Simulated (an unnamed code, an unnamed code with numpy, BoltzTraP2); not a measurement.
# Mg2TeS (invented, CuAu-ordered zincblende type): |S| of holes against n = N_ionised, fitted and tested on a withheld row

System: Mg2TeS (invented, CuAu-ordered zincblende type), 1 S, 1 Te and 2 Mg in the cell, space group P-4m2. Cell as run: a = 4.249, b = 4.249, c = 5.897 Å, angles 90.0, 90.0, 90.0°, 4 atoms. From the study “What limits the mobility in Mg2TeS (invented, CuAu-ordered zincblende type)”.

Method: DFT LDA, scalar-relativistic, plane waves, PAW (unnamed code). Settings shared by all rows: cutoff 420 eV. The relaxation-time mobilities include in-scattering, computed again from the inputs after a first pass without it. The continuum model cannot tell whether a carrier traps itself on a few atoms, as holes do in many halides and oxides. Two models stand side by side: the polaron model dresses the carrier and counts polar modes alone, while the relaxation-time model keeps the bare mass and adds acoustic and impurity scattering, so their mobilities need not agree. Hellwarth's formula also reads low where kT is well under the phonon energy, by about 3kT/2ħω. These are closed-form models on parabolic, isotropic bands, good for trends.

Parabolic valleys; elastic rates added, polar scattering with in-scattering (Rode's ladder).

The table, with one value held back:

| n = N_ionised (cm⁻³) | \|S\| of holes (μV/K) |
| --- | --- |
| 1.000e15 | 1148 |
| 1.000e16 | ? |
| 1.000e17 | 756 |
| 1.000e18 | 570 |
| 1.000e19 | 389 |
| 1.000e20 | 197 |

Q: Choose a law, fit it, and give the withheld |S| of holes (n = N_ionised = 1.000e16 cm⁻³).

**Law.** For a non-degenerate semiconductor the Seebeck coefficient moves by (k/e) ln 10 = 198 μV/K for each decade of carriers, a straight line in log10 n. Only rows with |S| over 200 μV/K (a picked bound, near the onset of degeneracy) and past any maximum of |S| are used. In symbols, S = c0 + c1 log10 n, with |S| of holes in μV/K.

**Fit.** Least squares on 4 rows: the means are 17.25 for log10 n and 715.75 for the value; the sums about the means are Sxx = 8.75 and Sxy = -1663.75. So c1 = Sxy/Sxx = -190.14 and c0 = 715.75 − c1 × 17.25 = 3995.71.

| n = N_ionised (cm⁻³) | log10 n | computed | fit | computed − fit |
| --- | --- | --- | --- | --- |
| 1.000e15 | 15 | 1148 | 1143.6 | 4.4 |
| 1.000e17 | 17 | 756 | 763.3 | -7.3 |
| 1.000e18 | 18 | 570 | 573.2 | -3.2 |
| 1.000e19 | 19 | 389 | 383.1 | 5.9 |

The slope is -190 μV/K a decade, 96 % of the non-degenerate 198.

**Prediction.** At n = N_ionised = 1.000e16 cm⁻³, log10 n = 16, so the law predicts 953.5 μV/K. The computed value is 950 μV/K, 3.5 below the prediction (0.4 % of it). The row lies between fitted rows, so this is an interpolation. The miss is smaller than the rms residual of the fit, 5.4.

Measured cost of this study's runs, whether or not they are used above (LDA, Mg2TeS, 4 atoms), all on 2 threads of AMD EPYC 7R13 (Zen 3), shared host:

| program | run | k-mesh | cutoff | dense mesh | runs | wall time |
| --- | --- | --- | --- | --- | --- | --- |
| unnamed code | SCF | 4×4×4 | 420 eV | – | 1 | 4.4 s |
| unnamed code | cell relaxation | 6×6×4 | 420 eV | – | 1 | 21 s |
| unnamed code | cell relaxation | 6×6×6 | 420 eV | – | 2 | 32 to 38 s each |
| unnamed code | SCF, dense-mesh levels and bands, from a saved state | 6×6×6 | 420 eV | 14×14×10 | 1 | 47 s |
| unnamed code | SCF and states at listed k-points, from a saved state | 6×6×6 | 420 eV | – | 3 | 8.7 to 42 s each |
| BoltzTraP2 | BoltzTraP2 interpolation and integration | – | – | 14×14×10 | 1 | 11 s |
| unnamed code | relaxation of atoms and states at listed k-points | 6×6×4 | 420 eV | – | 6 | 16 to 40 s each |
| unnamed code | DFPT phonons | 6×6×6 | 420 eV | – | 1 | 4 min |

[Hosts, paths, dates, database ids (printed as entryN), source tags and the programs' standing remarks are cut or masked in the printed files.]
